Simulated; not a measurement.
# InGa5As6 (Ga on 83 % of the In sites, one arrangement): unfolded bands, part 2 of 2

How much of the parent's band structure survives the second element in InGa5As6 (Ga on 83 % of the In sites, one arrangement)? Spin–orbit coupling is left out of the bands unless a step names it.

DFT, PBE, plane-wave PAW, default files, scalar-relativistic.

So far, gap on the k-mesh (eV): step 3 (unfolding onto the small cell) 0.347.

The structure was built from a prototype and need not be the compound's stable phase.

## 4. Before relaxation

The unrelaxed cell shows how much of the result comes from relaxation.

The input, input.yaml:

```yaml
crystal:
  lattice:
    - [2.85074375, -2.85074375, -5.7014875]
    - [2.85074375, 5.7014875, 2.85074375]
    - [2.85074375, -2.85074375, 5.7014875]
  atoms:
    - { symbol: Ga, position: [0.6666666667, 0.3333333333, 0.0] }
    - { symbol: Ga, position: [0.5, 0.0, 0.5] }
    - { symbol: Ga, position: [0.8333333333, 0.6666666667, 0.5] }
    - { symbol: Ga, position: [0.0, 0.0, 0.0] }
    - { symbol: In, position: [0.3333333333, 0.6666666667, 0.0] }
    - { symbol: Ga, position: [0.1666666667, 0.3333333333, 0.5] }
    - { symbol: As, position: [0.7916666667, 0.3333333333, 0.375] }
    - { symbol: As, position: [0.625, 0.0, 0.875] }
    - { symbol: As, position: [0.9583333333, 0.6666666667, 0.875] }
    - { symbol: As, position: [0.125, 0.0, 0.375] }
    - { symbol: As, position: [0.4583333333, 0.6666666667, 0.375] }
    - { symbol: As, position: [0.2916666667, 0.3333333333, 0.875] }
kpoints:
  mp_grid: { grid: [6, 6, 4] }
scf:
  occupations: { method: fermi_dirac, width: 0.05 }
  n_extra_bands: 15
hamiltonian:
  xc: pbe
  pseudopotentials: { kind: paw }
output:
  forces: true
  stress: true
  efg: { contact_densities: true }
  dos:
    projected: true
    de: 0.05
    e_range: [-30, 12]
    method: { smearing: { sigma: 0.1, scheme: gaussian } }
  eigenstates:
    kpoints:
      - [0.0, 0.0, 0.0]
      - [0.1, -0.05, -0.1]
      - [0.2, -0.1, -0.2]
      - [0.3, -0.15, -0.3]
      - [0.4, -0.2, -0.4]
      - [0.5, -0.25, -0.5]
      # [... 34 more points ...]
      - [0.125, -0.375, 0.125]
      - [0.0625, -0.4375, 0.0625]
    e_range: [-9.0, 4.0]
    unfold: { supercell_matrix: [[-2, 0, 1], [1, 0, 1], [0, 2, -1]] }
```

The run is started by

```console
$ dft run input.yaml --threads 4 --pin off --max-ram 12288MiB --backend cpu --events-out ev --progress --plain --runs-dir out
```

Run time: 64 s. Hardware: 4 threads of Intel Xeon 6975P-C (Granite Rapids), shared host; peak memory 1.9 GiB; 4.1 min of CPU time.

This step gave:

| Property | Result |
| --- | --- |
| free energy | -53653.0784 eV |
| energy at zero smearing | -53653.0782 eV |
| Fermi energy | 8.508 eV |
| pressure | 4.713 GPa |
| gap on the k-mesh | 0.3741 eV |

A(k,E), total over k along the path and E. Zero: valence-band maximum.

Values in eV⁻¹, 12 rows by 16 columns, each cell a mean:
```
0.29 0.84 0.80 0.63 0.79 0.73 0.71 0.68 0.46 0.15 0.16 0.07 0.29 0.16 0.14 0.89
0.49 0.14 0.65 1.24 0.79 0.22 0.06 0.06 0.55 0.61 0.83 0.77 0.57 0.03 0.02 0.82
1.42 0.09 0.06 0.09 0.06 0.03 0.03 0.08 0.64 1.66 0.25 0.23 0.15 0.02 0.01 0.06
1.55 0.84 0.07 0.05 0.04 0.04 0.13 0.79 1.34 1.39 1.64 1.02 0.31 0.04 0.02 0.04
0.36 1.16 0.67 0.11 0.09 0.20 0.74 0.48 0.63 0.26 0.27 0.91 1.34 0.34 0.04 0.08
0.06 0.46 1.24 1.65 1.14 0.80 0.23 0.51 0.37 0.12 0.21 0.07 0.33 0.68 0.24 1.21
0.03 0.38 0.13 0.25 0.74 0.59 0.67 0.49 0.14 0.03 0.33 0.03 0.05 0.87 1.60 0.71
0.01 0.17 0.34 0.05 0.09 0.44 0.32 0.42 0.02 0.01 0.32 0.07 0.03 0.14 0.16 0.06
0.01 0.02 0.49 0.06 0.05 0.07 0.31 0.29 0.01 0.01 0.10 0.36 0.05 0.07 0.07 0.05
0.01 0.02 0.16 0.62 0.48 0.71 0.65 0.04 0.02 0.01 0.02 0.55 0.70 0.79 0.68 0.45
0.01 0.01 0.02 0.33 0.49 0.26 0.07 0.01 0.01 0.01 0.01 0.06 0.26 0.17 0.28 0.52
0.00 0.00 0.01 0.03 0.03 0.03 0.02 0.01 0.00 0.00 0.01 0.01 0.02 0.02 0.03 0.03
```
Columns: k along the path (Å⁻¹) from 0 to 4.95 (not evenly spaced); rows upwards: E (eV) from -8.48 to 2.67.

Peaks of A(k,E) at the labelled points: for each region the eleven nearest the zero at most, each over 6 % of that point's highest, and the highest may be left out; weight and spread sum the levels within three half widths or 0.3 eV, so near peaks share levels. Peaks of the spectral function:

```tsv
point	weight on	E (eV)	A (1/eV)	weight near the peak	rms spread of levels (eV)
Γ	total	0	6.585	3.904	0.16
Γ	total	0.34	2.928	3.904	0.16
X	total	-6.72	2.027	0.994	0.076
X	total	-2.66	4.228	1.992	0.011
X	total	1.48	2.705	1.934	0.121
X	total	1.68	2.635	1.934	0.121
U	total	-6.56	1.888	0.977	0.07
U	total	-3.82	2.121	0.997	0.016
U	total	-2.24	2.129	0.995	0.018
U	total	1.98	1.986	0.929	0
K	total	-6.54	1.947	0.993	0.08
K	total	-3.82	2.121	0.997	0.022
K	total	-2.24	2.126	0.997	0.022
K	total	1.94	1.735	0.987	0.098
L	total	-6.56	2.029	0.989	0.039
L	total	-1.14	4.203	1.987	0.032
L	total	0.96	2.062	0.96	0
W	total	-6.54	2.035	0.987	0.059
W	total	-3.4	3.218	1.995	0.086
```

Edge weights, by row:

```tsv
state (among the solved points)	E (eV)	k1	k2	k3	weight
valence top	0	0	0	0	0.989
conduction bottom	0.374	0	0	0	0.936
conduction bottom	0.374	0	0.5	0	0.054
```

Simulated valence spectra by photon energy, shown to 13 eV, since a deeper line would dwarf them at some energies; the 100 % can be that line's tail at the edge; this run's widths, added to any smearing of the DOS itself: Gaussian 0.35 eV, Lorentzian 0.05 eV plus 0.08 an eV of depth. The intensity by binding energy, zero at the valence-band maximum; values in % of the maximum within 13 eV:

```tsv
binding energy (eV)	21.2 eV	60 eV	1486.7 eV	5414.7 eV	5950 eV
-1	1.27	1.44	2.18	1.46	1.39
0	10.1	2.38	7.23	5.97	5.66
1	70.8	7.54	41.3	37.4	35.5
2	99.1	9.90	59.5	56.6	54.0
3	72.7	8.49	47.5	47.5	45.6
4	29.7	6.17	25.5	28.3	27.6
5	18.2	6.66	23.4	29.7	29.4
6	36.8	10.6	45.4	61.4	60.9
7	12.3	7.73	20.0	23.4	23.1
8	2.52	8.10	11.7	9.67	9.43
9	1.66	11.7	16.8	15.1	14.8
10	4.00	23.8	47.0	60.1	60.0
11	5.17	36.7	72.4	92.3	92.2
12	-	47.9	63.6	53.1	51.9
```

Spectra as before, but with a recipe of its own (widths, and in some runs the light), which changes peak heights and what is resolved: Gaussian 0.35 eV, Lorentzian 0.05 eV plus 0.08 times the binding energy, unpolarised light, analyser at 54.7°, Fermi edge at 20 K; some photon energies differ too.

Levels are drawn here with a half width of 0.15 eV, so heights of A(k,E) don't compare between steps with other widths.

The two runs compared:

```tsv
quantity	this run	base run	difference
gap on the k-mesh (eV)	0.37414	0.34749	0.0266
```

## 5. Another try

In this try the input is made faulty on purpose, to show what that does.

This step: DFT, PBE, plane-wave PAW, default files, scalar-relativistic; changed: kpoints.mp_grid.grid = [0, 6, 4], scf.max_iter = 100.

The input, input.yaml:

```yaml
crystal:
  lattice:
    - [2.85074375, -2.85074375, -5.7014875]
    - [2.85074375, 5.7014875, 2.85074375]
    - [2.85074375, -2.85074375, 5.7014875]
  atoms:
    - { symbol: Ga, position: [0.6676470909, 0.3346990813, 0.0005404206] }
    - { symbol: Ga, position: [0.5028030177, 0.0060101172, 0.4998630174] }
    - { symbol: Ga, position: [0.832923193, 0.6666666667, 0.4995143252] }
    - { symbol: Ga, position: [-0.0003853238, -0.001365748, 0.0005404206] }
    - { symbol: In, position: [0.3335410186, 0.6666666667, -0.0002527998] }
    - { symbol: Ga, position: [0.1634595672, 0.3273232161, 0.4998630174] }
    - { symbol: As, position: [0.7929382435, 0.3355287146, 0.3732236251] }
    - { symbol: As, position: [0.6407458182, 0.0184930501, 0.8704877854] }
    - { symbol: As, position: [0.9411960384, 0.6666666667, 0.869294402] }
    - { symbol: As, position: [0.1240761956, -0.0021953813, 0.3732236251] }
    - { symbol: As, position: [0.462135706, 0.6666666667, 0.3932143755] }
    - { symbol: As, position: [0.2889194348, 0.3148402832, 0.8704877854] }
kpoints:
  mp_grid: { grid: [0, 6, 4] }
scf:
  occupations: { method: fermi_dirac, width: 0.05 }
  n_extra_bands: 15
  max_iter: 100
hamiltonian:
  xc: pbe
  pseudopotentials: { kind: paw }
output:
  forces: true
  stress: true
  eigenstates:
    kpoints:
      - [0.0, 0.0, 0.0]
      - [0.25, -0.125, -0.25]
      - [0.5, -0.25, -0.5]
      - [-0.25, -0.375, 0.25]
      - [0.0, -0.5, 0.0]
      - [0.0, -0.3125, 0.0]
      # [... 12 more points ...]
      - [0.25, -0.25, 0.25]
      - [0.125, -0.375, 0.125]
    e_range: [-9.0, 4.0]
    unfold: { supercell_matrix: [[-2, 0, 1], [1, 0, 1], [0, 2, -1]] }
```

It took 0.06 s on 4 threads; peak memory 0.1 GiB.

The run ended with an error.

The program's message: “Error: invalid value for `kpoints.mp_grid.grid`: each dimension must be in 1..=255”

The change that led to it: kpoints.mp_grid.grid = [0, 6, 4].

## 6. Results

```yaml
least_gap_of_the_main_run_on_its_meshes_and_path: 0.35 eV
valence_top_among_the_solved_points: 0.00 eV, weight 0.95 at (0.00, 0.00, 0.00) of the small cell's zone
conduction_bottom_among_the_solved_points: 0.35 eV, weight 0.89 at (0.00, 0.00, 0.00) of the small cell's zone
weight_of_the_stored_levels_near_the_edges_6_ev_each_way_at_most_held_by_levels_of_under_half_a_state: 24 %, in 8.3 levels a point
strongest_listed_peak_within_13_ev_of_the_zero_at_1486p7_ev: 10.7 eV binding, mostly As 4s
strongest_listed_peak_within_13_ev_of_the_zero_at_21p2_ev: 1.8 eV binding, mostly As 4p
```

**Reading.** In InGa5As6 (Ga on 83 % of the In sites, one arrangement), 52 % of the unfolded weight of the stored levels near the edges (6 eV each way at most) lies in levels of weight 0.8 or more, which follow one band of the small cell, and 24 % in levels under 0.5; close or degenerate levels can share a band's weight without a visible splitting, and the cell has a gap of 0.35 eV. At 21.2 eV the valence spectrum has its highest listed peaks within 10.8 eV at 1.8 eV (As 4p), 2.5 eV (As 4p) and 6.3 eV (As 4p). At 1486.7 eV the valence spectrum has its highest listed peaks within 13 eV at 1.9 eV (As 4p), 2.5 eV (As 4p), 6.3 eV (mixed, As 4p leading) and 10.7 eV (As 4s), and the deeper Ga 3d line at 14.7 eV is higher still (without the spin–orbit splitting that a measurement shows). The shell named is the one with most of the intensity, cross sections included, not always the one with most states there. In the main run, from 1486.7 eV towards hard X-rays the As 4s share grows by 18 points, as its cross section falls more slowly with photon energy than those of the shells it gains on. With atoms on the ideal sites, the gap moves from 0.35 to 0.37 eV. Semilocal functionals put filled localised shells such as Ga 3d too near the top of the filled states. Spin–orbit coupling is left out, which matters for the heavy atoms here. Semilocal Kohn–Sham gaps are too small. Point labels of the unfolded spectra are those of the small cell's ideal zone; band tables of other cells use their own zones, and a strained cell shifts the points a little. One cell of 12 atoms and one direction of each star were sampled; over many such cells the split levels would merge into broadened bands.

[Logs are printed without paths, hosts, clocks, repeated set-up lines and the standing remarks that a program may print on its own settings, such as how far it seeks lower states.]

[Hosts, paths, dates, database ids (printed as entryN), source tags and the programs' standing remarks are cut or masked in the printed files.]

[Maps of the electrostatic potential energy from the program leave out the sawtooth potential of an applied field or a dipole correction, so their vacuum need not be flat; work functions include it.]
